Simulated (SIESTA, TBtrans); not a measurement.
## Green-function transport: furandithiolate between adatoms on two Al(111) faces, 3 x 3 cell

A study of how the conductance of furandithiolate between adatoms on two Al(111) faces, 3 x 3 cell changes with the level of theory. The current runs along the third cell vector; the first and last atoms are layers of the leads.

Main program and level: SIESTA 5.4.2 and TBtrans 5.4.2; PBE, numerical atomic orbitals (DZP), PseudoDojo norm-conserving files converted to PSML; other levels are named step by step, in the first sound run; inputs show where later runs differ.

### Step 1. The starting structure

The cell holds 83 atoms: 74 Al, 2 S, 4 C, 2 H and 1 O. Cell: a = 8.570 Å, b = 8.570 Å, c = 29.235 Å, α = 90.0°, β = 90.0°, γ = 60.0°. Regions: left electrode layer, 27 atoms (27 Al); scattering region, 29 atoms (20 Al, 2 S, 4 C, 2 H and 1 O); right electrode layer, 27 atoms (27 Al). The structure's axis is c.

Coordinates:

```xyz
83
Lattice="8.5701 0.0000 0.0000 4.2851 7.4220 0.0000 0.0000 0.0000 29.2351" Properties=species:S:1:pos:R:3 pbc="T T T"
Al    0.0000    0.0000    1.1662
Al    1.4284    2.4740    1.1662
Al    2.8567    4.9480    1.1662
Al    2.8567    0.0000    1.1662
Al    4.2851    2.4740    1.1662
Al    5.7134    4.9480    1.1662
Al    5.7134    0.0000    1.1662
Al    7.1418    2.4740    1.1662
Al    8.5701    4.9480    1.1662
Al    1.4284    0.8247    3.4987
Al    2.8567    3.2986    3.4987
Al    4.2851    5.7726    3.4987
Al    4.2851    0.8247    3.4987
Al    5.7134    3.2986    3.4987
Al    7.1418    5.7726    3.4987
Al    7.1418    0.8247    3.4987
Al    8.5701    3.2986    3.4987
Al    9.9985    5.7726    3.4987
Al    2.8567    1.6493    5.8312
Al    4.2851    4.1233    5.8312
Al    5.7134    6.5973    5.8312
Al    5.7134    1.6493    5.8312
Al    7.1418    4.1233    5.8312
Al    8.5701    6.5973    5.8312
Al    8.5701    1.6493    5.8312
Al    9.9985    4.1233    5.8312
Al   11.4268    6.5973    5.8312
Al    4.2851    2.4740    7.9305
S     5.6290    3.2500    9.4898
C     5.6206    3.2451   11.2273
H     7.4527    4.3029   11.8140
O     4.6146    2.6643   11.9394
C     6.5484    3.7808   12.0944
C     4.8918    2.8243   13.2654
C     6.0805    3.5106   13.4043
H     6.5564    3.7854   14.3351
S     3.8321    2.2125   14.5027
Al    4.2851    2.4740   16.6396
Al    1.4284    0.8247   18.7388
Al    2.8567    3.2986   18.7388
Al    4.2851    5.7726   18.7388
Al    4.2851    0.8247   18.7388
Al    5.7134    3.2986   18.7388
Al    7.1418    5.7726   18.7388
Al    7.1418    0.8247   18.7388
Al    8.5701    3.2986   18.7388
Al    9.9985    5.7726   18.7388
Al    2.8567    1.6493   21.0713
Al    4.2851    4.1233   21.0713
Al    5.7134    6.5973   21.0713
Al    5.7134    1.6493   21.0713
Al    7.1418    4.1233   21.0713
Al    8.5701    6.5973   21.0713
Al    8.5701    1.6493   21.0713
Al    9.9985    4.1233   21.0713
Al   11.4268    6.5973   21.0713
Al    0.0000    0.0000   23.4038
Al    1.4284    2.4740   23.4038
Al    2.8567    4.9480   23.4038
Al    2.8567    0.0000   23.4038
Al    4.2851    2.4740   23.4038
Al    5.7134    4.9480   23.4038
Al    5.7134    0.0000   23.4038
Al    7.1418    2.4740   23.4038
Al    8.5701    4.9480   23.4038
Al    1.4284    0.8247   25.7363
Al    2.8567    3.2986   25.7363
Al    4.2851    5.7726   25.7363
Al    4.2851    0.8247   25.7363
Al    5.7134    3.2986   25.7363
Al    7.1418    5.7726   25.7363
Al    7.1418    0.8247   25.7363
Al    8.5701    3.2986   25.7363
Al    9.9985    5.7726   25.7363
Al    2.8567    1.6493   28.0688
Al    4.2851    4.1233   28.0688
Al    5.7134    6.5973   28.0688
Al    5.7134    1.6493   28.0688
Al    7.1418    4.1233   28.0688
Al    8.5701    6.5973   28.0688
Al    8.5701    1.6493   28.0688
Al    9.9985    4.1233   28.0688
Al   11.4268    6.5973   28.0688
```

### Step 2. The electrode

First the electrode alone: a periodic run of one principal layer, saved for the self-energies. Its Fermi level is the reference for all that follows.

Contents of ELEC.fdf:

```
SystemLabel ELEC
NumberOfAtoms 27
NumberOfSpecies 5
%block ChemicalSpeciesLabel
  1 13 Al
  2 16 S
  3 6 C
  4 1 H
  5 8 O
%endblock ChemicalSpeciesLabel
LatticeConstant 1.0 Ang
%block LatticeVectors
  8.570134 0.000000 0.000000
  4.285067 7.421954 0.000000
  0.000000 0.000000 6.997485
%endblock LatticeVectors
AtomicCoordinatesFormat Ang
%block AtomicCoordinatesAndAtomicSpecies
  0.000000 0.000000 1.166248 1
  1.428356 2.473985 1.166248 1
  2.856711 4.947969 1.166248 1
  2.856711 0.000000 1.166248 1
  4.285067 2.473985 1.166248 1
  5.713423 4.947969 1.166248 1
  5.713423 0.000000 1.166248 1
  7.141778 2.473985 1.166248 1
  8.570134 4.947969 1.166248 1
  1.428356 0.824662 3.498743 1
  2.856711 3.298646 3.498743 1
  4.285067 5.772631 3.498743 1
  4.285067 0.824662 3.498743 1
  5.713423 3.298646 3.498743 1
  7.141778 5.772631 3.498743 1
  7.141778 0.824662 3.498743 1
  8.570134 3.298646 3.498743 1
  9.998490 5.772631 3.498743 1
  2.856711 1.649323 5.831238 1
  4.285067 4.123308 5.831238 1
  5.713423 6.597292 5.831238 1
  5.713423 1.649323 5.831238 1
  7.141778 4.123308 5.831238 1
  8.570134 6.597292 5.831238 1
  8.570134 1.649323 5.831238 1
  9.998490 4.123308 5.831238 1
  11.426846 6.597292 5.831238 1
%endblock AtomicCoordinatesAndAtomicSpecies
XC.Functional GGA
XC.Authors PBE
PAO.BasisSize DZP
PAO.EnergyShift 0.01 Ry
PAO.SplitNorm 0.15
Mesh.Cutoff 300 Ry
ElectronicTemperature 300 K
Spin non-polarized
MaxSCFIterations 200
SCF.MustConverge true
SCF.DM.Tolerance 0.0001
SCF.H.Tolerance 0.001 eV
SCF.Mixer.Method Pulay
SCF.Mixer.Weight 0.05
SCF.Mixer.History 10
WriteMullikenPop 1
%block kgrid.MonkhorstPack
  4 0 0 0.0
  0 4 0 0.0
  0 0 14 0.0
%endblock kgrid.MonkhorstPack
Diag.ParallelOverK true
TS.HS.Save true
TS.DE.Save true
```

The run is started by

```
OMP_NUM_THREADS=1 mpirun -n 4 siesta ELEC.fdf > dzp.lead.out
```

The program printed:

```text
[set-up: chosen lines alone; mixer, timer, moment and ruler lines and repeats of a warning are left out throughout]
                           *  WELCOME TO SIESTA  *
reinit: Reading from file ELEC.fdf
reinit: System Label: ELEC
%block PAO.Basis                 # Define Basis set
# WARNING: This information might be incomplete!
Al                    2                    # Species label, number of l-shells
 n=3   0   2                         # n, l, Nzeta
   6.130      4.449
   1.000      1.000
 n=3   1   2 P   1                   # n, l, Nzeta, Polarization, NzetaPol
   7.969      5.883
   1.000      1.000
S                     2                    # Species label, number of l-shells
 n=3   0   2                         # n, l, Nzeta
   4.449      3.085
   1.000      1.000
 n=3   1   2 P   1                   # n, l, Nzeta, Polarization, NzetaPol
   5.501      3.851
   1.000      1.000
C                     2                    # Species label, number of l-shells
 n=2   0   2                         # n, l, Nzeta
   4.484      3.048
   1.000      1.000
 n=2   1   2 P   1                   # n, l, Nzeta, Polarization, NzetaPol
   5.436      3.692
   1.000      1.000
H                     1                    # Species label, number of l-shells
 n=1   0   2 P   1                   # n, l, Nzeta, Polarization, NzetaPol
   5.233      3.529
   1.000      1.000
O                     2                    # Species label, number of l-shells
 n=2   0   2                         # n, l, Nzeta
   3.532      2.299
   1.000      1.000
 n=2   1   2 P   1                   # n, l, Nzeta, Polarization, NzetaPol
   4.300      2.782
   1.000      1.000
%endblock PAO.Basis
siesta: System type = bulk
initatomlists: Number of atoms, orbitals, and projectors:     27   351   486
redata: Spin configuration                          = none
redata: Mesh Cutoff                                 =   300.0000 Ry
redata: Max. number of SCF Iter                     =      200
Total number of electrons:    81.000000
siesta: k-grid: Number of k-points = 124
Attempting to read DM from file... Failed...
InitMesh: MESH = 80 x 80 x 80 = 512000
InitMesh: Mesh cutoff (required, used) =   300.000   321.104 Ry
[...]
iscf     Eharris(eV)        E_KS(eV)     FreeEng(eV)     dDmax    Ef(eV) dHmax(eV)
   scf:    1    -1623.558510    -1700.602205    -1700.623290  1.646994 -4.659054  0.067468
   scf:    2    -1700.608293    -1700.605251    -1700.626297  0.001815 -4.660906  0.063908
   scf:    3    -1700.658570    -1700.632540    -1700.652848  0.031143 -4.695049  0.000740
   scf:    4    -1700.632531    -1700.632536    -1700.652850  0.000126 -4.694971  0.000510
   scf:    5    -1700.632537    -1700.632536    -1700.652849  0.000055 -4.694853  0.000700
SCF Convergence by DM+H criterion
max |DM_out - DM_in|         :     0.0000554925
max |H_out - H_in|      (eV) :     0.0007004931
SCF cycle converged after 5 iterations
[...]
siesta: E_KS(eV) =            -1700.6325
[...]
Max    0.000155    constrained
[...]
siesta: Final energy (eV):
siesta:  Band Struct. =    -738.587311
siesta:       Kinetic =     623.706621
siesta:       Hartree =       2.573512
siesta:         Edftu =       0.000000
siesta:       Eso     =       0.000000
siesta:    Ext. field =       0.000000
siesta:         Exch. =    -678.905782
siesta:         Corr. =    -116.845210
siesta:     Bulk bias =       0.000000
siesta:   Exch.-corr. =    -795.750992
siesta:  Ion-electron =    -570.483228
siesta:       Ion-ion =    -960.678450
siesta:       Ekinion =       0.000000
siesta: D3 dispersion =       0.000000
siesta:         Total =   -1700.632536
siesta:         Fermi =      -4.694853
[...]
WARNING: BASIS_ENTHALPY and BASIS_HARRIS_ENTHALPY files are deprecated. They will be removed in future releases.
[...]
Mulliken Atomic Populations:
Atom #   charge [q] valence [e]  Species
     1     0.000016    2.999984  Al
     2    -0.000002    3.000002  Al
     3    -0.000002    3.000002  Al
     4    -0.000002    3.000002  Al
     5     0.000035    2.999965  Al
     6    -0.000002    3.000002  Al
     7    -0.000002    3.000002  Al
     8    -0.000002    3.000002  Al
     9     0.000061    2.999939  Al
    10     0.000023    2.999977  Al
    11    -0.000048    3.000048  Al
    12     0.000022    2.999978  Al
    13    -0.000047    3.000047  Al
    14    -0.000048    3.000048  Al
    15    -0.000047    3.000047  Al
    16     0.000023    2.999977  Al
    17    -0.000047    3.000047  Al
    18    -0.000047    3.000047  Al
    19     0.000029    2.999971  Al
    20     0.000029    2.999971  Al
    21    -0.000004    3.000004  Al
    22     0.000029    2.999971  Al
    23     0.000014    2.999986  Al
    24     0.000014    2.999986  Al
    25    -0.000005    3.000005  Al
    26     0.000014    2.999986  Al
    27    -0.000004    3.000004  Al
--------------------
 Total     0.000000
[...]
Job completed
Job completed
```

It took 65 s on 4 MPI ranks of Arm Neoverse V2, shared host; peak memory 1.7 GiB.

Numbers from this step:

* free energy: -1700.6528 eV
* Fermi energy: -4.695 eV
* orbitals: 351
* largest coupling past the next principal layer: 1.08e-7 eV

SIESTA lists orbital radii in bohr. The longest on the lead's atoms, 7.97 bohr, is 4.22 Å, so two such orbitals overlap up to 8.43 Å; the nearest atoms of layers two apart are 9.47 Å apart. The projectors of the pseudopotentials let the Hamiltonian reach a little farther than the overlap.

A principal layer may touch only the next one. The stored Hamiltonian's elements past the next layer are 1.1e-7 eV at most, small enough to leave out.

### Step 3. Self-consistent junction, 0 V, case PBE, DZP

This step: PBE, numerical atomic orbitals (DZP), PseudoDojo norm-conserving files converted to PSML; periodic run of the junction (SIESTA 5.4.2).

The junction runs as a periodic cell, and its Hamiltonian is saved for the transmission.

Contents of DEV.fdf:

```
SystemLabel DEV
NumberOfAtoms 83
NumberOfSpecies 5
%block ChemicalSpeciesLabel
  1 13 Al
  2 16 S
  3 6 C
  4 1 H
  5 8 O
%endblock ChemicalSpeciesLabel
LatticeConstant 1.0 Ang
%block LatticeVectors
  8.570134 0.000000 0.000000
  4.285067 7.421954 0.000000
  0.000000 0.000000 29.235055
%endblock LatticeVectors
AtomicCoordinatesFormat Ang
%block AtomicCoordinatesAndAtomicSpecies
  0.000000 0.000000 1.166248 1
  1.428356 2.473985 1.166248 1
  2.856711 4.947969 1.166248 1
  2.856711 0.000000 1.166248 1
  4.285067 2.473985 1.166248 1
  5.713423 4.947969 1.166248 1
  5.713423 0.000000 1.166248 1
  7.141778 2.473985 1.166248 1
  8.570134 4.947969 1.166248 1
  1.428356 0.824662 3.498743 1
  2.856711 3.298646 3.498743 1
  4.285067 5.772631 3.498743 1
  4.285067 0.824662 3.498743 1
  5.713423 3.298646 3.498743 1
  7.141778 5.772631 3.498743 1
  7.141778 0.824662 3.498743 1
  8.570134 3.298646 3.498743 1
  9.998490 5.772631 3.498743 1
  2.856711 1.649323 5.831238 1
  4.285067 4.123308 5.831238 1
  5.713423 6.597292 5.831238 1
  5.713423 1.649323 5.831238 1
  7.141778 4.123308 5.831238 1
  8.570134 6.597292 5.831238 1
  8.570134 1.649323 5.831238 1
  9.998490 4.123308 5.831238 1
  11.426846 6.597292 5.831238 1
  4.285067 2.473985 7.930483 1
  5.629024 3.249959 9.489822 2
  5.620624 3.245108 11.227277 3
  7.452662 4.302865 11.814013 4
  4.614622 2.664272 11.939401 5
  6.548400 3.780773 12.094388 3
  4.891758 2.824272 13.265375 3
  6.080541 3.510633 13.404305 3
  6.556382 3.785359 14.335050 4
  3.832113 2.212470 14.502660 2
  4.285067 2.473985 16.639581 1
  1.428356 0.824662 18.738827 1
  2.856711 3.298646 18.738827 1
  4.285067 5.772631 18.738827 1
  4.285067 0.824662 18.738827 1
  5.713423 3.298646 18.738827 1
  7.141778 5.772631 18.738827 1
  7.141778 0.824662 18.738827 1
  8.570134 3.298646 18.738827 1
  9.998490 5.772631 18.738827 1
  2.856711 1.649323 21.071322 1
  4.285067 4.123308 21.071322 1
  5.713423 6.597292 21.071322 1
  5.713423 1.649323 21.071322 1
  7.141778 4.123308 21.071322 1
  8.570134 6.597292 21.071322 1
  8.570134 1.649323 21.071322 1
  9.998490 4.123308 21.071322 1
  11.426846 6.597292 21.071322 1
  0.000000 0.000000 23.403817 1
  1.428356 2.473985 23.403817 1
  2.856711 4.947969 23.403817 1
  2.856711 0.000000 23.403817 1
  4.285067 2.473985 23.403817 1
  5.713423 4.947969 23.403817 1
  5.713423 0.000000 23.403817 1
  7.141778 2.473985 23.403817 1
  8.570134 4.947969 23.403817 1
  1.428356 0.824662 25.736312 1
  2.856711 3.298646 25.736312 1
  4.285067 5.772631 25.736312 1
  4.285067 0.824662 25.736312 1
  5.713423 3.298646 25.736312 1
  7.141778 5.772631 25.736312 1
  7.141778 0.824662 25.736312 1
  8.570134 3.298646 25.736312 1
  9.998490 5.772631 25.736312 1
  2.856711 1.649323 28.068807 1
  4.285067 4.123308 28.068807 1
  5.713423 6.597292 28.068807 1
  5.713423 1.649323 28.068807 1
  7.141778 4.123308 28.068807 1
  8.570134 6.597292 28.068807 1
  8.570134 1.649323 28.068807 1
  9.998490 4.123308 28.068807 1
  11.426846 6.597292 28.068807 1
%endblock AtomicCoordinatesAndAtomicSpecies
XC.Functional GGA
XC.Authors PBE
PAO.BasisSize DZP
PAO.EnergyShift 0.01 Ry
PAO.SplitNorm 0.15
Mesh.Cutoff 300 Ry
ElectronicTemperature 300 K
Spin non-polarized
MaxSCFIterations 200
SCF.MustConverge true
SCF.DM.Tolerance 0.0001
SCF.H.Tolerance 0.001 eV
SCF.Mixer.Method Pulay
SCF.Mixer.Weight 0.05
SCF.Mixer.History 10
WriteMullikenPop 1
%block kgrid.MonkhorstPack
  4 0 0 0.0
  0 4 0 0.0
  0 0 2 0.0
%endblock kgrid.MonkhorstPack
%block TS.Elecs
  Left
  Right
%endblock TS.Elecs
%block TS.Elec.Left
  HS ELEC.TSHS
  chemical-potential Left
  semi-inf-direction -A3
  electrode-position 1
  bulk false
  Eta 0.0001 eV
  Out-of-core true
  tbt.Out-of-core false
%endblock TS.Elec.Left
%block TS.Elec.Right
  HS ELEC.TSHS
  chemical-potential Right
  semi-inf-direction +A3
  electrode-position end -1
  bulk false
  Eta 0.0001 eV
  Out-of-core true
  tbt.Out-of-core false
%endblock TS.Elec.Right
%block TS.ChemPots
  Left
  Right
%endblock TS.ChemPots
%block TS.ChemPot.Left
  mu V/2
  contour.eq
    begin
      C-Left
      T-Left
    end
%endblock TS.ChemPot.Left
%block TS.Contour.C-Left
  part circle
  from -40.0 eV + V/2 to -10 kT + V/2
  points 25
  method g-legendre
%endblock TS.Contour.C-Left
%block TS.Contour.T-Left
  part tail
  from prev to inf
  points 10
  method g-fermi
%endblock TS.Contour.T-Left
%block TS.ChemPot.Right
  mu -V/2
  contour.eq
    begin
      C-Right
      T-Right
    end
%endblock TS.ChemPot.Right
%block TS.Contour.C-Right
  part circle
  from -40.0 eV - V/2 to -10 kT - V/2
  points 25
  method g-legendre
%endblock TS.Contour.C-Right
%block TS.Contour.T-Right
  part tail
  from prev to inf
  points 10
  method g-fermi
%endblock TS.Contour.T-Right
TS.Elecs.Neglect.Principal true
TS.Contours.Eq.Pole 2.5 eV
%block TS.Contours.nEq
  neq
%endblock TS.Contours.nEq
%block TS.Contour.nEq.neq
  part line
  from -|V|/2 - 5 kT to |V|/2 + 5 kT
  delta 0.02 eV
  method mid-rule
%endblock TS.Contour.nEq.neq
SaveElectrostaticPotential true
DM.UseSaveDM true
SolutionMethod diagon
TS.HS.Save true
```

The run is started by

```
OMP_NUM_THREADS=1 mpirun -n 4 siesta DEV.fdf > dzp.scf0.out
```

The program printed:

```text
[set-up: chosen lines alone; mixer, timer, moment and ruler lines and repeats of a warning are left out throughout]
                           *  WELCOME TO SIESTA  *
reinit: Reading from file DEV.fdf
reinit: System Label: DEV
# WARNING: This information might be incomplete!
siesta: System type = bulk
initatomlists: Number of atoms, orbitals, and projectors:     83  1063  1423
redata: Spin configuration                          = none
redata: Mesh Cutoff                                 =   300.0000 Ry
redata: Max. number of SCF Iter                     =      200
Total number of electrons:   258.000000
siesta: k-grid: Number of k-points = 23
Attempting to read DM from file... Failed...
InitMesh: MESH = 80 x 80 x 320 = 2048000
InitMesh: Mesh cutoff (required, used) =   300.000   321.104 Ry
[...]
iscf     Eharris(eV)        E_KS(eV)     FreeEng(eV)     dDmax    Ef(eV) dHmax(eV)
   scf:    1    -6153.698814    -6371.613402    -6371.674543  1.910054 -4.600967  8.939338
   scf:    2    -6320.242033    -6369.357467    -6369.428027  0.037852 -4.452806 13.509422
   scf:    3    -6383.806612    -6384.183896    -6384.239679  0.015170 -4.509402  6.162436
   scf:    4    -6384.712164    -6384.786030    -6384.839960  0.014134 -4.492957  5.543803
   scf:    5    -6385.823562    -6385.517915    -6385.570911  0.009847 -4.484678  5.021327
   scf:    6    -6386.656248    -6386.462395    -6386.516256  0.049631 -4.490338  0.511600
   scf:    7    -6386.460872    -6386.512922    -6386.567582  0.005451 -4.483111  0.813119
   scf:    8    -6386.514550    -6386.561451    -6386.617027  0.015867 -4.485935  0.602813
   scf:    9    -6386.571563    -6386.566845    -6386.622372  0.001525 -4.483339  0.527578
   scf:   10    -6386.613553    -6386.607432    -6386.663704  0.009205 -4.471715  0.135896
   scf:   11    -6386.603233    -6386.609083    -6386.664993  0.002948 -4.468797  0.129308
   scf:   12    -6386.614888    -6386.613439    -6386.669686  0.002216 -4.470818  0.041714
   scf:   13    -6386.613976    -6386.613742    -6386.670009  0.000460 -4.470746  0.030871
   scf:   14    -6386.614462    -6386.614124    -6386.670424  0.000930 -4.471419  0.013690
   scf:   15    -6386.614322    -6386.614226    -6386.670533  0.000386 -4.471483  0.011565
   scf:   16    -6386.614389    -6386.614312    -6386.670640  0.000580 -4.471801  0.004408
   scf:   17    -6386.614339    -6386.614326    -6386.670660  0.000189 -4.471833  0.003642
   scf:   18    -6386.614335    -6386.614331    -6386.670674  0.000204 -4.471874  0.003322
   scf:   19    -6386.614335    -6386.614333    -6386.670678  0.000089 -4.471903  0.002315
   scf:   20    -6386.614335    -6386.614334    -6386.670680  0.000059 -4.471927  0.001327
   scf:   21    -6386.614331    -6386.614333    -6386.670681  0.000051 -4.471915  0.000794
SCF Convergence by DM+H criterion
max |DM_out - DM_in|         :     0.0000508582
max |H_out - H_in|      (eV) :     0.0007939487
SCF cycle converged after 21 iterations
[...]
siesta: E_KS(eV) =            -6386.6143
[...]
Max    1.280366    constrained
[...]
siesta: Final energy (eV):
siesta:  Band Struct. =   -2416.066722
siesta:       Kinetic =    2669.448214
siesta:       Hartree =    9784.939266
siesta:         Edftu =       0.000000
siesta:       Eso     =       0.000000
siesta:    Ext. field =       0.000000
siesta:         Exch. =   -2341.613699
siesta:         Corr. =    -357.034740
siesta:     Bulk bias =       0.000000
siesta:   Exch.-corr. =   -2698.648439
siesta:  Ion-electron =  -21927.491662
siesta:       Ion-ion =    5785.138289
siesta:       Ekinion =       0.000000
siesta: D3 dispersion =       0.000000
siesta:         Total =   -6386.614333
siesta:         Fermi =      -4.471915
[...]
WARNING: BASIS_ENTHALPY and BASIS_HARRIS_ENTHALPY files are deprecated. They will be removed in future releases.
[...]
dhscf: Vacuum level (max, mean) =   -0.253432   -0.376440 eV
[...]
Job completed
Job completed
```

Elapsed: 13 min, on 4 MPI ranks; peak memory 2.8 GiB.

Numbers from this step:

| Item | Value |
| --- | --- |
| free energy | -6386.6707 eV |
| Fermi energy | -4.472 eV |
| orbitals | 1063 |

This run is periodic; the leads' self-energies come in only at the next step. The largest force on an atom between the electrode layers is 1.5 eV/Å, so this geometry lies well off its minimum at this level.

(Part 1 of 2 ends here.)

[Logs are printed without paths, hosts, clocks, repeated set-up lines and the standing remarks that a program may print on its own settings, such as how far it seeks lower states.]

[Hosts, paths, dates, database ids (printed as entryN), source tags and the programs' standing remarks are cut or masked in the printed files.]

[The hand estimate by Mott's formula is printed only where it lies within 25 % of the full integral.]
